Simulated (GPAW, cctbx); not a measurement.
## Al2Au: what bonding does to one electron reflection, worked out

Al2Au, Fm-3m (no. 225), a = 6.0672 Å, b = 6.0672 Å, c = 6.0672 Å, α = 90.00°, β = 90.00°, γ = 90.00°.

```csv
atom,mult.,x,y,z
Au1,4,0,0,0
Al1,8,1/4,3/4,3/4
```

The structure was built from the fluorite structure type, with a starting volume within about 10 % of a database entry's, and then relaxed; it need not be the stable form.

A DFT run (GPAW, PBE, 450 eV, 7×7×7 k-points, Fermi–Dirac width 0.1 eV) gives the static X-ray structure factor of 020 as 201.558 e for the conventional cell; superposed free atoms give 202.195 e. **Problem.** Find the Fourier component V of the crystal potential and the two-beam extinction distance at 80 kV in both cases.

## Step 1: Geometry

The cell volume is Ω = 223.34 Å³ and d(020) = 3.0336 Å, so g = 1/d = 0.3296 Å⁻¹.

## Step 2: The nuclei

Electrons feel nuclei as well as electrons, so the nuclear charges are summed with the same phases.

Phase sums Σ exp(2πi h·x), turned so that the total is real and positive: Au +4.000, Al -8.000. Then F_Z = 79 × (+4.000) + 13 × (-8.000) = 212.00 e. The electron term has the same sign for this reflection.

## Step 3: Mott–Bethe

Poisson's equation, term by term, gives V = (e/4πε₀)(F_Z − F)/(πΩg²), with e/4πε₀ = 14.3996 V Å.

The prefactor is 14.3996 × 3.0336²/(π × 223.34) = 0.18886 V per electron. Free atoms: (212.00 − 202.195) × 0.18886 = 1.852 V. Crystal: (212.00 − 201.558) × 0.18886 = 1.972 V. F changes by -0.32 % and V by +6.5 %: the same 0.64 e is measured against F_Z − F = 9.8 e in place of F = 202.2 e.

## Step 4: Extinction distance

In the two-beam case ξ = 1/(λU) with U = 2γm₀eV/h², that is ξ = 150.41 V Å²/(γλV).

At 80 kV, λ = 0.04176 Å and γ = 1.1566. Free atoms: ξ = 1682 Å. Crystal: ξ = 1579 Å. The thickness fringes go as sin²(πt/ξ), so the two patterns slip by a quarter of a period when t|1/ξ₁ − 1/ξ₀| = 1/4, at t ≈ 647 nm. Thermal motion, absorption and many-beam coupling, left out here, change a real pattern.

## Step 5: Answer

V(020) is 1.97 V against 1.85 V, and ξ is 1579 against 1682 Å. Limits: static atoms, two beams.

Measured cost of the runs behind these results (Al2Au), all on 1 thread of Intel Xeon at 2.80GHz (Skylake/Cascade Lake), shared host:

| program | run | level | atoms | k-mesh | cutoff | wall time |
| --- | --- | --- | --- | --- | --- | --- |
| GPAW | relaxation | PBE | 3 | 6×6×6 | 570 eV | 73 s |
| GPAW | SCF and density | PBE | 3 | 7×7×7 | 450 eV | 27 s |
| cctbx | structure factors | – | – | – | – | 1.3 s |

Each time is that of one step. Some steps read the files of earlier runs, which need not all be listed here.

[Outputs are excerpts: Python notices, other lines and further rows are left out; steps that failed or that the build refused (PBEsol, TPSS) are not shown.]

[Logs are printed without paths, hosts, clocks, repeated set-up lines and the standing remarks that a program may print on its own settings, such as how far it seeks lower states.]
